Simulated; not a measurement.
# Dielectric response of MgSe (001) films, part 2 of 4

How well do thin rocksalt MgSe (001) films screen a perpendicular field?

Plane-wave DFT, PBEsol, built-in PAW.

So far. Step 2 (Relaxing the slab, 6 atoms, units 3): The gap is 1.85 eV, with the valence edge 5.39 eV and the conduction edge 3.54 eV under the upper vacuum level.

## 3. Single point, 6 atoms, units 3, field 0.1 V/Å

A sawtooth potential applies the field, turning back in the middle of the vacuum. With the dipole correction the typed value is the field outside the slab. The induced dipole is small, so the SCF threshold is tight.

Input file input.yaml:

```yaml
crystal:
  lattice:
    - [3.86080303, 0.0, 0.0]
    - [0.0, 3.86080303, 0.0]
    - [0.0, 0.0, 23.46]
  atoms:
    - { symbol: Mg, position: [0.5, 0.5, 0.3889375722] }
    - { symbol: Se, position: [0.0, 0.0, 0.3808192058] }
    - { symbol: Mg, position: [0.0, 0.0, 0.4999999917] }
    - { symbol: Se, position: [0.5, 0.5, 0.4999999949] }
    - { symbol: Mg, position: [0.5, 0.5, 0.6110624469] }
    - { symbol: Se, position: [0.0, 0.0, 0.6191807885] }
kpoints:
  mp_grid: { grid: [8, 8, 1] }
hamiltonian:
  xc: pbesol
scf:
  occupations: { method: fixed }
  convergence: { dr2_threshold: 1.0e-10 }
efield:
  axis: 3
  dipole_correction: true
  ramp_position: 0.9568
  ramp_width: 0.0865
  amplitude: 0.1
output:
  write_potential: true
  write_density: true
  volumetric_format: npy
```

Run with:

```bash
$ dft run input.yaml --threads 4 --pin off --max-ram 12288MiB --backend cpu --events-out ev --progress --plain --runs-dir out
```

Numbers of over 12 decimals in the logs are rounded to 6 here.

Output:

```text
[...]
Crystal: 6 atoms, lattice volume = 349.690 Å³
Basis set: ecut = 420 eV, 6895 PW (Γ)
Bands: 47, of which v1, the nominal top of the filled ones, is band 39 counted from 1 (38 counted from 0)
Symmetry: 8 space group operations
k-points: 15 of 64
[...]
SCF iter   1: F=—  HF=-22016.822631 eV  |F-HF|=—  |Δ(HF+E_count)|=         —  Δρ=2.23e-2  dr2=3.71e0  ethr=3.10e-3  p=0.068 e·Å  D=3.51e-2 V/Å  ΔV_dip=-0.82 eV  dr2_dipole=4.85e-4  V_vac-E_F(+/−)=7.96/6.70 eV  ⟨swp⟩=5.5  Hψ=2286  notcnv=0  defer=75
[...]
SCF iter  12: F=-22015.555343 eV  HF=-22015.555343 eV  |F-HF|=2.55e-11  |Δ(HF+E_count)|=  1.20e-10  Δρ=9.82e-8  dr2=3.20e-11  ethr=1.00e-12  p=0.062 e·Å  D=3.22e-2 V/Å  ΔV_dip=-0.76 eV  dr2_dipole=7.59e-15  V_vac-E_F(+/−)=6.02/4.69 eV  ⟨swp⟩=17.8  Hψ=3113  notcnv=0
[...]
SCF 1 converged in 12 iterations: F = -22015.555343 eV  dr2 = 3.20e-11
[...]
SCF converged after 12 iterations
[...]
Free energy (F): -22015.555343 eV
[...]
Internal energy: -22015.555343 eV  (E = F + TS)
E sigma→0 (E₀):  -22015.555343 eV
Fermi energy:    -0.894633 eV
Dipole field:    D = 0.032204 V/Å  (p = 0.062235 e·Å, saw-weighted, corrected)
Work function:   not extracted (applied field tilts the vacuum); planar V_es + V_field profile in the machine report
[...]
--- Band table (eV; the first three rows and the last of 15) ---
  k-point 0: bands = [... 35 lower, -1.4421, -1.4421, -0.9377, -0.9377, 1.2972, 2.0765, 2.3851, 3.4893, ... 4 higher]
  k-point 1: bands = [... 35 lower, -1.5837, -1.3832, -1.1382, -0.9194, 1.9512, 2.4915, 2.5970, 4.0115, ... 4 higher]
  k-point 2: bands = [... 35 lower, -1.6836, -1.2317, -1.2295, -0.8946, 2.7145, 2.7934, 3.2649, 4.2426, ... 4 higher]
  k-point 14: bands = [... 35 lower, -2.9193, -2.9193, -2.1357, -1.5512, 0.9487, 1.9032, 2.5200, 3.8791, ... 4 higher]
```

Run time: 17 s. Hardware: 4 threads of Arm Neoverse N1, shared host; peak memory 0.77 GiB.

Numbers from this step:

| Property | Result |
| --- | --- |
| gap on the k-mesh | 1.843 eV |
| dipole along the normal | 0.06224 e·Å |

The dipole is 0.0622 e·Å, and the gap on the mesh 1.843 eV.

## 4. Single point, 6 atoms, units 3, field -0.1 V/Å

input.yaml: that of step 3 with these lines changed.

```diff
@@ -24,3 +24,3 @@
   ramp_width: 0.0865
-  amplitude: 0.1
+  amplitude: -0.1
 output:
```

Output:

```text
[...]
Crystal: 6 atoms, lattice volume = 349.690 Å³
Basis set: ecut = 420 eV, 6895 PW (Γ)
Bands: 47, of which v1, the nominal top of the filled ones, is band 39 counted from 1 (38 counted from 0)
Symmetry: 8 space group operations
k-points: 15 of 64
[...]
k-point 0: bands = [... 35 lower, -1.4420, -1.4420, -0.9375, -0.9375, 1.2973, 2.0767, 2.3853, 3.4895, ... 4 higher]
  k-point 1: bands = [... 35 lower, -1.5835, -1.3830, -1.1380, -0.9192, 1.9514, 2.4916, 2.5972, 4.0116, ... 4 higher]
  k-point 2: bands = [... 35 lower, -1.6834, -1.2315, -1.2293, -0.8945, 2.7147, 2.7936, 3.2651, 4.2427, ... 4 higher]
  k-point 14: bands = [... 35 lower, -2.9192, -2.9192, -2.1355, -1.5510, 0.9489, 1.9034, 2.5202, 3.8792, ... 4 higher]
[key lines of the parts left out:]
SCF converged after 12 iterations
Free energy (F): -22015.555343 eV
Fermi energy:    -0.894474 eV
Dipole field:    D = -0.032204 V/Å  (p = -0.062235 e·Å, saw-weighted, corrected)
```

Elapsed: 17 s, on 4 threads; peak memory 0.77 GiB.

The dipole is -0.0622 e·Å, and the gap on the mesh 1.843 eV.

## 5. Response with the atoms held, 6 atoms, units 3

This step: plane-wave DFT, PBEsol, built-in PAW; response to a field along the normal, atoms held.

The two fields give this film's response with the atoms held: the electronic part.

Numbers from this step:

```yaml
equivalent_conductor_thickness_p_eps_0ae: 7.555 Å
distance_between_the_outer_atoms: 5.592 Å
thickness: 8.19 Å
```

Local field over the applied field, running mean. From the potentials at -0.1 and 0.1 V/Å; running mean over 2.73 Å, taken twice. Table of local field over applied field by z:

```tsv
z (Å)	local field over applied field
4.0	0.996
4.5	0.990
5.0	0.973
5.5	0.939
6.0	0.878
6.5	0.787
7.0	0.671
7.5	0.539
8.0	0.407
8.5	0.295
9.0	0.214
9.5	0.164
10.0	0.141
10.5	0.137
11.0	0.140
11.5	0.143
12.0	0.143
12.5	0.140
13.0	0.137
13.5	0.142
14.0	0.167
14.5	0.219
15.0	0.303
15.5	0.417
16.0	0.549
16.5	0.681
17.0	0.796
17.5	0.883
18.0	0.942
18.5	0.975
19.0	0.990
19.5	0.996
```

Electrons, planar mean, per unit field. Table of induced electron density by z:

z (Å), induced electron density (e/Å³ per V/Å) and a bar from the least value:
```
      4.0    0.00000 ###############
      4.5    0.00001 ###############
      5.0    0.00004 ###############
      5.5    0.00012 ################
      6.0    0.00031 #################
      6.5    0.00079 ###################
      7.0    0.00181 ########################
      7.5    0.00317 ##############################
      8.0    0.00321 ##############################
      8.5    0.00095 ####################
      9.0   -0.00018 ##############
      9.5   -0.00053 #############
     10.0   -0.00082 ###########
     10.5    0.00007 ################
     11.0    0.00061 ##################
     11.5    0.00050 ##################
     12.0   -0.00057 #############
     12.5   -0.00060 ############
     13.0    0.00001 ###############
     13.5    0.00086 ###################
     14.0    0.00050 ##################
     14.5    0.00013 ################
     15.0   -0.00114 ##########
     15.5   -0.00332 
     16.0   -0.00308 #
     16.5   -0.00170 #######
     17.0   -0.00073 ############
     17.5   -0.00029 ##############
     18.0   -0.00011 ###############
     18.5   -0.00004 ###############
     19.0   -0.00001 ###############
     19.5    0.00000 ###############
```

By hand: between -0.1 and 0.1 V/Å the dipole changes by 0.1245 e·Å, a slope of 0.6224 e·Å²/V. A perfect conductor of thickness t has p = ε₀AEt, so t = 180.95 × 0.6224 / 14.906 = 7.56 Å (e/ε₀ = 180.95 V·Å, A in Å²).

The induced dipole is that of a conductor 7.56 Å thick.

## 6. Relaxing in the field, 6 atoms, field 0.05 V/Å

This step: plane-wave DFT, PBEsol, built-in PAW.

Now the atoms may follow the field. A weak field makes forces of meV/Å to tens of meV/Å, so the force tolerance is set well below the usual one.

input.yaml: that of step 4 with these lines changed.

```diff
@@ -22,5 +22,8 @@
   dipole_correction: true
-  ramp_position: 0.9568
-  ramp_width: 0.0865
-  amplitude: -0.1
+  ramp_position: 0.97
+  ramp_width: 0.06
+  amplitude: 0.05
+relax:
+  f_tol: 0.0006
+  max_steps: 70
 output:
```

Output:

```text
[...]
Crystal: 6 atoms, lattice volume = 349.690 Å³
Basis set: ecut = 420 eV, 6895 PW (Γ), exchange–correlation on 54×54×320 points (8 copies of the dense FFT grid, shifted against one another)
Bands: 47, of which v1, the nominal top of the filled ones, is band 39 counted from 1 (38 counted from 0)
Symmetry: 8 space group operations
k-points: 15 of 64
[...]
SCF iter   1: F=—  HF=-22016.820184 eV  |F-HF|=—  |Δ(HF+E_count)|=         —  Δρ=2.23e-2  dr2=3.71e0  ethr=3.10e-3  p=0.034 e·Å  D=1.76e-2 V/Å  ΔV_dip=-0.41 eV  dr2_dipole=1.21e-4  V_vac-E_F(+/−)=7.68/7.02 eV  ⟨swp⟩=5.5  Hψ=2287  notcnv=0  defer=74
[...]
SCF iter  12: F=-22015.553077 eV  HF=-22015.553077 eV  |F-HF|=1.71e-10  |Δ(HF+E_count)|=  4.11e-10  Δρ=1.01e-7  dr2=3.40e-11  ethr=1.00e-12  p=0.031 e·Å  D=1.61e-2 V/Å  ΔV_dip=-0.38 eV  dr2_dipole=8.04e-15  V_vac-E_F(+/−)=5.72/5.02 eV  ⟨swp⟩=7.3  Hψ=3265  notcnv=0
SCF 1 converged in 12 iterations: F = -22015.553077 eV  dr2 = 3.40e-11
[...]
relax step   1: F+E_penalty+E_count = -22015.55307741 eV  Δ(F+E_penalty+E_count) = +0.000e0 eV  max|allowed force component| = 1.783e-2 eV/Å  Δτ_max = 0.0000 Å  (12 SCF iters, accepted)
[...]
SCF iter   8: F=-22015.553128 eV  HF=-22015.553128 eV  |F-HF|=4.00e-11  |Δ(HF+E_count)|=   1.31e-9  Δρ=8.80e-8  dr2=3.05e-11  ethr=1.00e-12  p=0.037 e·Å  D=1.90e-2 V/Å  ΔV_dip=-0.45 eV  dr2_dipole=1.01e-12  V_vac-E_F(+/−)=5.68/5.06 eV  ⟨swp⟩=6.0  Hψ=3595  notcnv=0
SCF 2 converged in 8 iterations: F = -22015.553128 eV  dr2 = 3.05e-11
relax step   2: F+E_penalty+E_count = -22015.55312772 eV  Δ(F+E_penalty+E_count) = -5.031e-5 eV  max|allowed force component| = 1.165e-2 eV/Å  Δτ_max = 0.0052 Å  (8 SCF iters, accepted)
SCF iter   1: F=—  HF=-22015.553296 eV  |F-HF|=—  |Δ(HF+E_count)|=         —  Δρ=4.53e-5  dr2=5.22e-5  ethr=1.00e-6  p=0.037 e·Å  D=1.90e-2 V/Å  ΔV_dip=-0.45 eV  dr2_dipole=2.52e-5  V_vac-E_F(+/−)=5.68/5.06 eV  ⟨swp⟩=3.5  Hψ=1157  notcnv=0  defer=90
[...]
SCF iter   8: F=-22015.553166 eV  HF=-22015.553166 eV  |F-HF|=7.64e-11  |Δ(HF+E_count)|=  2.98e-10  Δρ=4.17e-8  dr2=7.13e-12  ethr=1.00e-12  p=0.035 e·Å  D=1.79e-2 V/Å  ΔV_dip=-0.42 eV  dr2_dipole=1.22e-12  V_vac-E_F(+/−)=5.70/5.04 eV  ⟨swp⟩=7.0  Hψ=3143  notcnv=0
SCF 3 converged in 8 iterations: F = -22015.553166 eV  dr2 = 7.13e-12
relax step   3: F+E_penalty+E_count = -22015.55316634 eV  Δ(F+E_penalty+E_count) = -3.862e-5 eV  max|allowed force component| = 8.148e-4 eV/Å  Δτ_max = 0.0023 Å  (8 SCF iters, accepted)
SCF iter   1: F=—  HF=-22015.553166 eV  |F-HF|=—  |Δ(HF+E_count)|=         —  Δρ=1.41e-6  dr2=3.77e-8  ethr=2.83e-10  p=0.035 e·Å  D=1.79e-2 V/Å  ΔV_dip=-0.42 eV  dr2_dipole=2.88e-9  V_vac-E_F(+/−)=5.70/5.04 eV  ⟨swp⟩=3.3  Hψ=2169  notcnv=0  defer=46
[...]
SCF iter   4: F=-22015.553166 eV  HF=-22015.553166 eV  |F-HF|=8.00e-11  |Δ(HF+E_count)|=  1.02e-10  Δρ=1.40e-7  dr2=5.56e-11  ethr=1.00e-12  p=0.035 e·Å  D=1.79e-2 V/Å  ΔV_dip=-0.42 eV  dr2_dipole=1.25e-12  V_vac-E_F(+/−)=5.70/5.04 eV  ⟨swp⟩=7.6  Hψ=3297  notcnv=0
SCF 4 converged in 4 iterations: F = -22015.553166 eV  dr2 = 5.56e-11
relax step   4: F+E_penalty+E_count = -22015.55316638 eV  Δ(F+E_penalty+E_count) = -3.615e-8 eV  max|allowed force component| = 1.174e-4 eV/Å  Δτ_max = 0.0001 Å  (4 SCF iters, accepted)
NSCF: frozen V_eff on 15 k-points
the band table was solved once a step of the walk had ended and its energy, with any forces and stress, was formed, with the checks that follow a solve (3911 applications of the Hamiltonian). They found nothing against the state; the energy, forces and stress were not computed again (output.eigenvalues in the input reference)
SCF converged after 4 iterations
[...]
Free energy (F): -22015.553166 eV
[...]
Internal energy: -22015.553166 eV  (E = F + TS)
E sigma→0 (E₀):  -22015.553166 eV
Fermi energy:    -0.897361 eV
Dipole field:    D = 0.017939 V/Å  (p = 0.034668 e·Å, saw-weighted, corrected)
Work function:   not extracted (applied field tilts the vacuum); planar V_es + V_field profile in the machine report
[...]
--- Forces (eV/Å), atoms counted from 1 ---
  atom   1  Mg     0.00000000     0.00000000     0.00006133
  atom   2  Se    -0.00000000     0.00000000     0.00001088
  atom   3  Mg    -0.00000000     0.00000000    -0.00003943
  atom   4  Se    -0.00000000     0.00000000    -0.00011762
  atom   5  Mg    -0.00000000     0.00000000     0.00007185
  atom   6  Se    -0.00000000     0.00000000     0.00001176
  max |Σ_I F_I| component: 1.24e-6 eV/Å
--- Band table (eV; the first three rows and the last of 15) ---
  k-point 0: bands = [... 35 lower, -1.4403, -1.4403, -0.9393, -0.9393, 1.2996, 2.0787, 2.3839, 3.4903, ... 4 higher]
  k-point 1: bands = [... 35 lower, -1.5847, -1.3811, -1.1385, -0.9212, 1.9552, 2.5003, 2.5887, 4.0969, ... 4 higher]
  k-point 2: bands = [... 35 lower, -1.6823, -1.2307, -1.2286, -0.8974, 2.7495, 2.7650, 3.2643, 4.2830, ... 4 higher]
  k-point 14: bands = [... 35 lower, -2.9201, -2.9201, -2.1327, -1.5530, 0.9511, 1.9020, 2.5202, 3.8800, ... 4 higher]
--- Relaxed structure (4 steps of the walk, 4 accepted, 0 SCFs on fresh bases) ---
  F+E_penalty+E_count = -22015.55316638 eV   max|allowed force component| = 1.174e-4 eV/Å
  atoms:
    - { symbol: Mg, position: [0.5, 0.5, 0.389030] }
    - { symbol: Se, position: [0, 0.0, 0.380698] }
    - { symbol: Mg, position: [0, 0.0, 0.500055] }
    - { symbol: Se, position: [0.5, 0.5, 0.499999] }
    - { symbol: Mg, position: [0.5, 0.5, 0.611153] }
    - { symbol: Se, position: [0, 0.0, 0.619065] }
```

It took 42 s on 4 threads; peak memory 0.72 GiB.

No atom moved by 0.005 Å in the relaxation.

This step gave:

| Property | Result |
| --- | --- |
| gap on the k-mesh | 1.848 eV |
| dipole along the normal | 0.03467 e·Å |

The relaxation took 4 steps and lowered the energy by 8.9e-5 eV; the largest force on the free atoms ends at 1.2e-4 eV/Å.

The dipole is 0.0347 e·Å, and the gap on the mesh 1.848 eV.

## 7. Field on, atoms free, 6 atoms, field -0.05 V/Å

The opposite sign, again from the field-free geometry; the difference of the two cancels what relaxes without a field.

input.yaml: that of step 6 with these lines changed.

```diff
@@ -24,3 +24,3 @@
   ramp_width: 0.06
-  amplitude: 0.05
+  amplitude: -0.05
 relax:
```

Output:

```text
[...]
Crystal: 6 atoms, lattice volume = 349.690 Å³
Basis set: ecut = 420 eV, 6895 PW (Γ), exchange–correlation on 54×54×320 points (8 copies of the dense FFT grid, shifted against one another)
Bands: 47, of which v1, the nominal top of the filled ones, is band 39 counted from 1 (38 counted from 0)
Symmetry: 8 space group operations
k-points: 15 of 64
[...]
--- Relaxed structure (4 steps of the walk, 4 accepted, 0 SCFs on fresh bases) ---
  F+E_penalty+E_count = -22015.55316638 eV   max|allowed force component| = 1.174e-4 eV/Å
  atoms:
    - { symbol: Mg, position: [0.5, 0.5, 0.388847] }
    - { symbol: Se, position: [0, 0.0, 0.380935] }
    - { symbol: Mg, position: [0, 0.0, 0.499945] }
    - { symbol: Se, position: [0.5, 0.5, 0.500001] }
    - { symbol: Mg, position: [0.5, 0.5, 0.610970] }
    - { symbol: Se, position: [0, 0.0, 0.619302] }
[key lines of the parts left out:]
SCF converged after 4 iterations
Free energy (F): -22015.553166 eV
Fermi energy:    -0.897361 eV
Dipole field:    D = -0.017939 V/Å  (p = -0.034668 e·Å, saw-weighted, corrected)
```

Elapsed: 41 s, on 4 threads; peak memory 0.72 GiB; 2.1 min of CPU time.

No atom moved by 0.005 Å in the relaxation.

The relaxation took 4 steps and lowered the energy by 8.9e-5 eV; the largest force on the free atoms ends at 1.2e-4 eV/Å.

The dipole is -0.0347 e·Å, and the gap on the mesh 1.848 eV.

## 8. Response with the atoms relaxed, 6 atoms, units 3

This step: plane-wave DFT, PBEsol, built-in PAW; response to a field along the normal, atoms relaxed.

The two relaxed runs give the static response.

This step gave:

```
equivalent conductor thickness p/(ε₀AE) : 8.417 Å
```

Local field over the applied field, running mean. From the potentials at -0.05 and 0.05 V/Å; running mean over 2.73 Å, taken twice. The local field over applied field by z:

```tsv
z (Å)	local field over applied field
3.96	0.996
4.40	0.991
4.84	0.978
5.28	0.944
5.57	0.906
6.01	0.854
6.45	0.780
6.89	0.660
7.33	0.537
7.77	0.409
8.21	0.316
8.65	0.220
8.94	0.147
9.38	0.0847
9.82	0.0528
10.26	0.0371
10.70	0.0338
11.14	0.0117
11.58	0.0135
11.88	0.0135
12.32	0.0117
12.76	0.0338
13.20	0.0371
13.64	0.0528
14.08	0.0847
14.52	0.147
14.81	0.220
15.25	0.316
15.69	0.409
16.13	0.537
16.57	0.660
17.01	0.780
17.45	0.854
17.89	0.906
18.18	0.944
18.62	0.978
19.06	0.991
19.50	0.996
```

The induced dipole is that of a conductor 8.42 Å thick.

## 9. Relaxation, 10 atoms, units 5

This step: plane-wave DFT, PBEsol, built-in PAW.

System of this step: MgSe (001), 5 units. The cell holds 10 atoms: 5 Mg and 5 Se. Its edges and angles: a = 3.861 Å, b = 3.861 Å, c = 28.920 Å, α = 90.0°, β = 90.0°, γ = 90.0°. It derives from MgSe (rocksalt MgSe). Vacuum lies along c.

The next thickness, treated alike, so that differences show the interior and the faces cancel.

Input file input.yaml:

```yaml
crystal:
  lattice:
    - [3.86080303, 0.0, 0.0]
    - [0.0, 3.86080303, 0.0]
    - [0.0, 0.0, 28.92]
  atoms:
    - { symbol: Mg, position: [0.5, 0.5, 0.3112033195] }
    - { symbol: Se, position: [0.0, 0.0, 0.3112033195] }
    - { symbol: Mg, position: [0.0, 0.0, 0.4056016598] }
    - { symbol: Se, position: [0.5, 0.5, 0.4056016598] }
    - { symbol: Mg, position: [0.5, 0.5, 0.5] }
    - { symbol: Se, position: [0.0, 0.0, 0.5] }
    - { symbol: Mg, position: [0.0, 0.0, 0.5943983402] }
    - { symbol: Se, position: [0.5, 0.5, 0.5943983402] }
    - { symbol: Mg, position: [0.5, 0.5, 0.6887966805] }
    - { symbol: Se, position: [0.0, 0.0, 0.6887966805] }
kpoints:
  mp_grid: { grid: [8, 8, 1] }
hamiltonian:
  xc: pbesol
scf:
  occupations: { method: fixed }
  convergence: { dr2_threshold: 1.0e-09 }
efield:
  axis: 3
  dipole_correction: true
  ramp_position: 0.97
  ramp_width: 0.06
relax:
  f_tol: 0.003
  max_steps: 100
output:
  eigenvalues: true
  write_potential: true
  write_density: true
  volumetric_format: npy
  elf: true
```

Output:

```text
[...]
Crystal: 10 atoms, lattice volume = 431.076 Å³
Basis set: ecut = 420 eV, 8497 PW (Γ), exchange–correlation on 54×54×400 points (8 copies of the dense FFT grid, shifted against one another)
Bands: 78, of which v1, the nominal top of the filled ones, is band 65 counted from 1 (64 counted from 0)
Symmetry: 8 space group operations
k-points: 15 of 64
[...]
- { symbol: Se, position: [0, 0.0, 0.308454] }
    - { symbol: Mg, position: [0, 0.0, 0.403383] }
    - { symbol: Se, position: [0.5, 0.5, 0.406995] }
    - { symbol: Mg, position: [0.5, 0.5, 0.500000] }
    - { symbol: Se, position: [0, 0.0, 0.500000] }
    - { symbol: Mg, position: [0, 0.0, 0.596617] }
    - { symbol: Se, position: [0.5, 0.5, 0.593005] }
    - { symbol: Mg, position: [0.5, 0.5, 0.683184] }
    - { symbol: Se, position: [0, 0.0, 0.691546] }
[key lines of the parts left out:]
SCF converged after 7 iterations
Free energy (F): -36693.154208 eV
Fermi energy:    0.761043 eV
Dipole field:    D = -0.000001 V/Å  (p = -0.000002 e·Å, saw-weighted, corrected)
Work function:   Φ+ = 5.3032 eV   Φ− = 5.3032 eV
```

The job ended after 2.2 min (4 threads; peak memory 1.2 GiB; 8.5 min of CPU time).

Step by step:

```tsv
step	energy less that of the first step (eV)	largest force component (eV/Å)
1	0.0000	0.5800
2	-0.1142	0.2788
3	-0.1369	0.0294
4	-0.1372	0.0018
```

Forces are held to the 8 operations that the run works with; a distortion that breaks them can't arise in this run.

The atoms that moved most (Å):

```tsv
atom	dx	dy	dz	length
Mg9	0.000	0.000	-0.162	0.162
Mg1	0.000	0.000	0.162	0.162
Se10	0.000	0.000	0.080	0.080
Se2	0.000	0.000	-0.080	0.080
Mg3	0.000	0.000	-0.064	0.064
Mg7	0.000	0.000	0.064	0.064
Se4	0.000	0.000	0.040	0.040
Se8	0.000	0.000	-0.040	0.040
```

The relaxation took 4 steps and lowered the energy by 0.14 eV; the largest force on the free atoms ends at 0.0018 eV/Å.

The gap is 1.79 eV, with the valence edge 5.30 eV and the conduction edge 3.51 eV under the upper vacuum level.

(Part 2 of 4 ends here.)

[Logs are printed without paths, hosts, clocks, repeated set-up lines and the standing remarks that a program may print on its own settings, such as how far it seeks lower states.]

[Hosts, paths, dates, database ids (printed as entryN), source tags and the programs' standing remarks are cut or masked in the printed files.]

[Maps of the electrostatic potential energy from the program leave out the sawtooth potential of an applied field or a dipole correction, so their vacuum need not be flat; planar profiles and work functions include it.]
